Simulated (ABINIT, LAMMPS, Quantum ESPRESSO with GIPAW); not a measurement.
# What 29Si and 17O NMR sees in a model amorphous titanium-doped silica

The model is an amorphous titanium-doped silica of 45 atoms, Ti2Si13O30, relaxed by DFT.

```csv
atom,surroundings,further,mean bond (Å),bridge angle (°)
Si3,Q4,"next 3 Si, 1 Ti",1.634,149
Si4,Q4,"next 2 Si, 2 Ti",1.640,155
Si5,Q4,next 4 Si,1.628,143
Si6,Q4,"next 3 Si, 1 Ti",1.633,139
Si7,Q4,"next 4 Si, 1 Ti (an anion bridges three)",1.671,148
Si8,Q4,"next 3 Si, 1 Ti",1.639,153
Si9,Q4,next 4 Si,1.613,150
Si10,Q4,next 4 Si,1.622,146
Si11,Q4,"next 4 Si, 1 Ti (an anion bridges three)",1.665,136
Si12,Q4,"next 3 Si, 1 Ti",1.625,137
Si13,Q4,next 5 Si (an anion bridges three),1.655,142
Si14,Q4,next 4 Si,1.620,150
Si15,Q4,"next 3 Si, 1 Ti",1.641,145
O16,bridging Si-O-Si,-,1.624,138
O17,bridging Si-O-Ti,-,1.720,159
O18,bridging Si-O-Si,-,1.608,155
O19,bridging Si-O-Ti,-,1.745,151
O20,bridging Si-O-Ti,-,1.729,178
O21,bridging Si-O-Si,-,1.616,164
O22,bridging Si-O-Si,-,1.619,134
O23,bridging Si-O-Si,-,1.632,137
O24,bridging Si-O-Ti,-,1.752,137
O25,bridging Si-O-Si,-,1.621,158
O26,bridging Si-O-Si,-,1.621,135
O27,bridging Si-O-Si,-,1.638,142
O28,bridging Si-O-Si,-,1.629,132
O29,bridging Si-O-Si,-,1.643,133
O30,O on 3 (SiSiSi),-,1.823,-
O31,bridging Si-O-Si,-,1.617,158
O32,bridging Si-O-Si,-,1.629,136
O33,bridging Si-O-Si,-,1.607,175
O34,bridging Si-O-Si,-,1.639,154
O35,bridging Si-O-Ti,-,1.761,154
O36,bridging Si-O-Ti,-,1.753,141
O37,bridging Si-O-Si,-,1.638,136
O38,bridging Si-O-Ti,-,1.766,158
O39,bridging Si-O-Si,-,1.637,147
O40,bridging Si-O-Si,-,1.641,154
O41,bridging Si-O-Si,-,1.630,126
O42,bridging Si-O-Ti,-,1.765,157
O43,bridging Si-O-Ti,-,1.724,138
O44,bridging Si-O-Si,-,1.636,140
O45,bridging Si-O-Si,-,1.630,134
```

Q: Estimate the NMR parameters of these atoms (PBE; GIPAW shieldings, PAW field gradients).

To turn shieldings into shifts, lines fitted to measured solids are used. 29Si: δ = (302.9 − σ) / 1.311, zero at TMS, fitted to 7 measured sites in BaSiO3, Li2Si2O5, LiAlSi2O6, SiO2, SrLi2SiO4 and Zn4Si2O7(OH)2·H2O, with a scatter of 0.98 ppm (standard error over the points kept). Those crystals were relaxed in atoms and cell by pw.x. The σ that goes into the line is σ_iso plus the shape term of a spherical sample, 6.3 ppm here. The silicon line rests on four-coordinate oxides alone. Of the shifts, some of 29Si (fitted from -108.5 to -68 ppm) lie beyond the fitted range, where the error can exceed the scatter.

σ_iso holds no macroscopic shape term. The field-gradient run gave no result, so no couplings are given.

```csv
atom,σ_iso (ppm),span (ppm),δ_iso (ppm)
Si3,438.5,78.4,-108.2
Si4,440.9,72.5,-110.1
Si5,432.3,32.2,-103.5
Si6,427.4,13.8,-99.8
Si7,434.3,94.1,-105.1
Si8,445.0,85.0,-113.2
Si9,439.0,14.9,-108.7
Si10,436.6,52.9,-106.8
Si11,421.6,89.8,-95.4
Si12,427.5,40.4,-99.9
Si13,427.9,91.0,-100.2
Si14,438.6,29.8,-108.3
Si15,432.2,89.2,-103.5
O16,209.9,-,-
O17,-90.3,-,-
O18,202.3,-,-
O19,-20.2,-,-
O20,-135.8,-,-
O21,219.2,-,-
O22,206.1,-,-
O23,197.4,-,-
O24,-30.6,-,-
O25,212.3,-,-
O26,197.3,-,-
O27,214.2,-,-
O28,205.7,-,-
O29,207.8,-,-
O30,161.2,-,-
O31,222.2,-,-
O32,202.2,-,-
O33,213.7,-,-
O34,209.0,-,-
O35,6.5,-,-
O36,-29.9,-,-
O37,188.8,-,-
O38,-0.7,-,-
O39,199.7,-,-
O40,196.8,-,-
O41,199.8,-,-
O42,10.5,-,-
O43,-44.7,-,-
O44,199.9,-,-
O45,193.1,-,-
```

Over the 13 sites of class Q4, δ_iso falls with the mean bridging angle, by 0.81 ppm for each degree (correlation -0.95). The shares of structural units belong to this one small cell, cooled at 10 K/ps, and are not those of a real glass. Semilocal functionals place the empty d states of Ti too low, which deshields neighbouring O and F too much. The response used a single k-point, (¼, ¼, ¼). In tests on three oxide cells of about 25 atoms that left errors of 1 to 3.5 ppm on Si and Al, under 1 ppm on B, Li and H and 5 to 12 ppm on O (r.m.s., against a shifted 2×2×2 mesh); other nuclei were not tested. Spans missed by up to 10 ppm on Si and Al and by tens of ppm on O, so none are given for anions. gipaw.x counted a few levels as not converged, no more than the empty bands of the run.

Source: calculation with Quantum ESPRESSO with GIPAW.

Measured cost of this study's runs, whether or not they are used above (PBE, Ti2Si13O30, 45 atoms, k-mesh 1×1×1, cutoff 55 Ry), all on 8 MPI ranks of Arm Neoverse N1, shared host:

| program | run | wall time |
| --- | --- | --- |
| Quantum ESPRESSO's pw.x | SCF | 6.1 min |
| Quantum ESPRESSO's gipaw.x | NMR shieldings | 54 min |

Each time is that of one step. Some steps read the files of earlier runs, which need not all be listed here.

[Logs are printed without paths, hosts, clocks, repeated set-up lines and the standing remarks that a program may print on its own settings, such as how far it seeks lower states.]

[Hosts, paths, dates, database ids (printed as entryN), source tags and the programs' standing remarks are cut or masked in the printed files.]

[Where a shifted k mesh is named, it is that of the shielding runs; field gradients and relaxations by the unnamed code can have run on the unshifted mesh.]

[This study's Quantum ESPRESSO runs used a patched development version (8.0dev).]
